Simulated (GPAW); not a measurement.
# V2N(OH)2 MXene monolayer in an electric field, part 2 of 2

How does V2N(OH)2 MXene monolayer screen a perpendicular field?

GPAW 26.7.0; GPAW, PAW setups; layer in a repeated cell with vacuum, relaxation of atoms and in-plane cell (the session's first sound run).

So far, dipole along the normal (e·Å): step 2 (relaxing the atoms) 4.0e-4; step 3 (the slab's potential) 1.7e-4; step 4 (In a field) -0.112; step 5 (field on) -0.0570.

**7. In a field**

Level of this step: GPAW, PAW setups; slab in vacuum (GPAW).

The input, run.py:

```python
import json
import numpy as np
from ase import Atoms
from gpaw import GPAW, PW
from gpaw.external import ConstantElectricField

slab = Atoms(
    ['H', 'O', 'V', 'N', 'V', 'O', 'H'],
    positions=[
        [0.00000, 1.73630, 8.00000],
        [0.00000, 1.73630, 8.97535],
        [1.50368, 0.86815, 10.22593],
        [0.00000, -0.00000, 11.20446],
        [0.00000, 1.73630, 12.18299],
        [1.50368, 0.86815, 13.43357],
        [1.50368, 0.86815, 14.40891]],
    cell=[[3.00735, 0.0, 0.0], [-1.50368, 2.60445, 0.0], [0.0, 0.0, 22.4089]],
    pbc=[True, True, False],
    magmoms=[0.0, 0.0, 2.0, 0.0, 2.0, 0.0, 0.0])

slab.calc = GPAW(mode=PW(500), xc='PBE', kpts={'size': (12, 12, 1), 'gamma': True},
                 occupations={'name': 'fermi-dirac', 'width': 0.05}, nbands='160%',
                 convergence={'density': 1e-05}, maxiter=200,
                 poissonsolver={'dipolelayer': 'xy'},
                 external=ConstantElectricField(0.05, [0, 0, 1]),
                 symmetry={'tolerance': 1e-3}, txt='slab.txt')
result = {}
energy = slab.get_potential_energy()
fermi = slab.calc.get_fermi_level()
v = slab.calc.get_electrostatic_potential().mean((0, 1)) - fermi
n = slab.calc.get_pseudo_density().mean((0, 1))
L = slab.cell[2, 2]
z = np.arange(len(v)) * L / len(v)
low, high = slab.positions[:, 2].min(), slab.positions[:, 2].max()
below, above = np.interp([low - 5.8, high + 5.8], z, v)
slopes = [np.interp(x, z, np.gradient(v, z)) for x in (low - 5.8, high + 5.8)]
eps = np.array([[slab.calc.get_eigenvalues(k, s) for k in range(len(slab.calc.get_ibz_k_points()))]
                for s in range(slab.calc.get_number_of_spins())]) - fermi
top, bottom = eps[eps < 0].max(), eps[eps > 0].min()
dipole = slab.get_dipole_moment()[2]
print(f'energy {energy:.4f} eV, Fermi level {fermi:.4f} eV, dipole {dipole:.5f} e A')
print(f'potential 5.8 A off the faces, from the Fermi level: lower {below:.4f} eV, upper {above:.4f} eV')
print(f'slope of the potential there: lower {slopes[0]:.5f}, upper {slopes[1]:.5f} eV/A')
print(f'nearest levels on the mesh: {top:.4f} and {bottom:.4f} eV')
print('magnetic moment', round(slab.get_magnetic_moment(), 3))
result.update(energy=energy, fermi=fermi, dipole=dipole, below=below, above=above, slopes=slopes, edges=[top, bottom],
              z=z.tolist(), v=v.tolist(), n=n.tolist(), positions=slab.positions.tolist(),
              forces=slab.get_forces(apply_constraint=False).tolist(), moments=slab.get_magnetic_moments().tolist())
json.dump(result, open('result.json', 'w'))
```

Command:

```console
$ OMP_NUM_THREADS=1 OPENBLAS_NUM_THREADS=1 python run.py
```

The program printed:

```text
energy -49.2297 eV, Fermi level 1.4699 eV, dipole 0.02795 e A
potential 5.8 A off the faces, from the Fermi level: lower 2.5087 eV, upper 1.8637 eV
slope of the potential there: lower -0.00381, upper 0.00244 eV/A
nearest levels on the mesh: -0.0151 and 0.0087 eV
magnetic moment 0.0
```

Run time: 19 min. Hardware: 1 thread of Intel Xeon at 2.80GHz (Skylake/Cascade Lake), shared host; peak memory 0.79 GiB.

The electrostatic potential energy of an electron (without an applied field's), less the Fermi level, planar mean oscillates, so the rows of the table below give means over windows of 1.4 Å about each position, cut where the curve ends. Its maxima inside the range that stand out by 2 % of the span (Å: eV): 8.3: -0.276, 9.4: -5.86, 10.8: -11.9, 11.6: -11.9, 13.0: -6.05, 14.1: -0.590. Its minima: 8.0: -1.34, 9.0: -11.1, 10.3: -17.8, 11.2: -17.1, 12.1: -17.9, 13.4: -11.3, 14.4: -1.68.

Table of electrostatic potential energy of an electron (without an applied field's), less the Fermi level, planar mean by z; means over each step:

| z (Å) | electrostatic potential energy of an electron (without an applied field's), less the Fermi level, planar mean (eV) |
| --- | --- |
| 0.70 | 2.47 |
| 2.10 | 2.51 |
| 3.50 | 2.49 |
| 4.90 | 2.41 |
| 6.30 | 1.99 |
| 7.70 | 0.0299 |
| 9.10 | -6.96 |
| 10.50 | -14.8 |
| 11.90 | -14.9 |
| 13.30 | -7.25 |
| 14.70 | -0.373 |
| 16.10 | 1.44 |
| 17.50 | 1.79 |
| 18.90 | 1.85 |
| 20.30 | 1.86 |
| 21.70 | 1.89 |

**8. Field on**

Edit run.py of step 7 so:

```diff
@@ -24,3 +24,3 @@
                  poissonsolver={'dipolelayer': 'xy'},
-                 external=ConstantElectricField(0.05, [0, 0, 1]),
+                 external=ConstantElectricField(0.1, [0, 0, 1]),
                  symmetry={'tolerance': 1e-3}, txt='slab.txt')
```

The program printed:

```text
energy -49.2674 eV, Fermi level 1.5034 eV, dipole 0.05698 e A
potential 5.8 A off the faces, from the Fermi level: lower 2.7399 eV, upper 1.4255 eV
slope of the potential there: lower -0.00567, upper 0.00227 eV/A
nearest levels on the mesh: -0.0105 and 0.0018 eV
magnetic moment -0.001
```

Wall time 20 min (1 thread); peak memory 0.79 GiB.

The dipole is now 0.0570 e Å, against 1.7e-4 in the run without a field.

**9. In a field**

Edit run.py of step 8 so:

```diff
@@ -24,3 +24,3 @@
                  poissonsolver={'dipolelayer': 'xy'},
-                 external=ConstantElectricField(0.1, [0, 0, 1]),
+                 external=ConstantElectricField(0.2, [0, 0, 1]),
                  symmetry={'tolerance': 1e-3}, txt='slab.txt')
```

The program printed:

```text
energy -49.2404 eV, Fermi level 1.4517 eV, dipole 0.11198 e A
potential 5.8 A off the faces, from the Fermi level: lower 3.5204 eV, upper 0.9376 eV
slope of the potential there: lower -0.00826, upper 0.00157 eV/A
nearest levels on the mesh: -0.0102 and 0.0082 eV
magnetic moment 0.0
```

Wall time 17 min (1 thread); peak memory 0.79 GiB.

The electrostatic potential energy of an electron (without an applied field's), less the Fermi level, planar mean oscillates, so the rows of the table below give means over windows of 0.5 Å about each position, cut where the curve ends. Its maxima inside the range that stand out by 2 % of the span (Å: eV): 0.56: 3.53, 8.31: 0.189, 9.43: -5.59, 10.83: -11.9, 11.58: -12.0, 12.98: -6.33, 14.10: -1.06. Its minima: 8.03: -0.821, 8.96: -10.7, 10.27: -17.7, 11.20: -17.1, 12.14: -18.1, 13.45: -11.7, 14.47: -2.22.

Table of electrostatic potential energy of an electron (without an applied field's), less the Fermi level, planar mean by z; means over each step:

| z (Å) | electrostatic potential energy of an electron (without an applied field's), less the Fermi level, planar mean (eV) |
| --- | --- |
| 0.0 | 2.71 |
| 0.5 | 3.45 |
| 1.0 | 3.53 |
| 1.5 | 3.52 |
| 2.0 | 3.52 |
| 2.5 | 3.52 |
| 3.0 | 3.51 |
| 3.5 | 3.49 |
| 4.0 | 3.47 |
| 4.5 | 3.43 |
| 5.0 | 3.35 |
| 5.5 | 3.23 |
| 6.0 | 3.03 |
| 6.5 | 2.70 |
| 7.0 | 2.17 |
| 7.5 | 1.11 |
| 8.0 | -0.431 |
| 8.5 | -1.70 |
| 9.0 | -9.07 |
| 9.5 | -6.78 |
| 10.0 | -14.6 |
| 10.5 | -15.0 |
| 11.0 | -14.2 |
| 11.5 | -13.6 |
| 12.0 | -16.3 |
| 12.5 | -13.5 |
| 13.0 | -7.41 |
| 13.5 | -9.50 |
| 14.0 | -2.01 |
| 14.5 | -1.79 |
| 15.0 | -0.323 |
| 15.5 | 0.350 |
| 16.0 | 0.635 |
| 16.5 | 0.781 |
| 17.0 | 0.858 |
| 17.5 | 0.898 |
| 18.0 | 0.918 |
| 18.5 | 0.928 |
| 19.0 | 0.933 |
| 19.5 | 0.936 |
| 20.0 | 0.937 |
| 20.5 | 0.938 |
| 21.0 | 0.939 |
| 21.5 | 0.939 |
| 22.0 | 1.12 |

The dipole is now 0.112 e Å, against 1.7e-4 in the run without a field.

**10. Field on**

Edit run.py of step 9 so:

```diff
@@ -24,3 +24,3 @@
                  poissonsolver={'dipolelayer': 'xy'},
-                 external=ConstantElectricField(0.2, [0, 0, 1]),
+                 external=ConstantElectricField(0.3, [0, 0, 1]),
                  symmetry={'tolerance': 1e-3}, txt='slab.txt')
```

The program printed:

```text
energy -49.2546 eV, Fermi level 1.4253 eV, dipole 0.16838 e A
potential 5.8 A off the faces, from the Fermi level: lower 4.2317 eV, upper 0.3500 eV
slope of the potential there: lower -0.01427, upper 0.00149 eV/A
nearest levels on the mesh: -0.0190 and 0.0073 eV
magnetic moment 0.0
```

It took 23 min on 1 thread; peak memory 0.79 GiB.

The dipole is now 0.168 e Å, against 1.7e-4 in the run without a field.

**11. The series**

The members are put on one axis.

This step: induced dipole against applied field (GPAW 26.7.0).

The dipole along the normal by field:

| field (V/Å) | dipole along the normal (e·Å) |
| --- | --- |
| -0.200 | -0.112 |
| -0.100 | -0.0570 |
| -0.050 | -0.0280 |
| 0.000 | 1.7e-4 |
| 0.050 | 0.0280 |
| 0.100 | 0.0570 |
| 0.200 | 0.112 |
| 0.300 | 0.168 |

**12. Summary of results**

```yaml
work_function_upper_and_lower_face: 2.180 and 2.186 eV
dipole_along_the_normal: 1.7e-4 e Å, near the numerical noise
induced_dipole_per_field: 0.562 e Å per V/Å
out_of_plane_polarisability_per_area_alpha_eps_0_a: 13.0 Å
```

**Reading.** The field induces 0.562 e Å per V/Å, a polarisable thickness α/(ε0 A) of 13.0 Å beside 6.41 Å between the outermost nuclei. A perfect conductor would give the distance between its two image planes; a dielectric of thickness t gives t(1 - 1/ε). The induced dipole is linear in the field over this range. One magnetic start was tried; another order may lie lower. The layer's cell and atoms come from the relaxation; spin-orbit coupling and temperature are left out.

[Logs are printed without paths, hosts, clocks, repeated set-up lines and the standing remarks that a program may print on its own settings, such as how far it seeks lower states.]

[Hosts, paths, dates, database ids (printed as entryN), source tags and the programs' standing remarks are cut or masked in the printed files.]
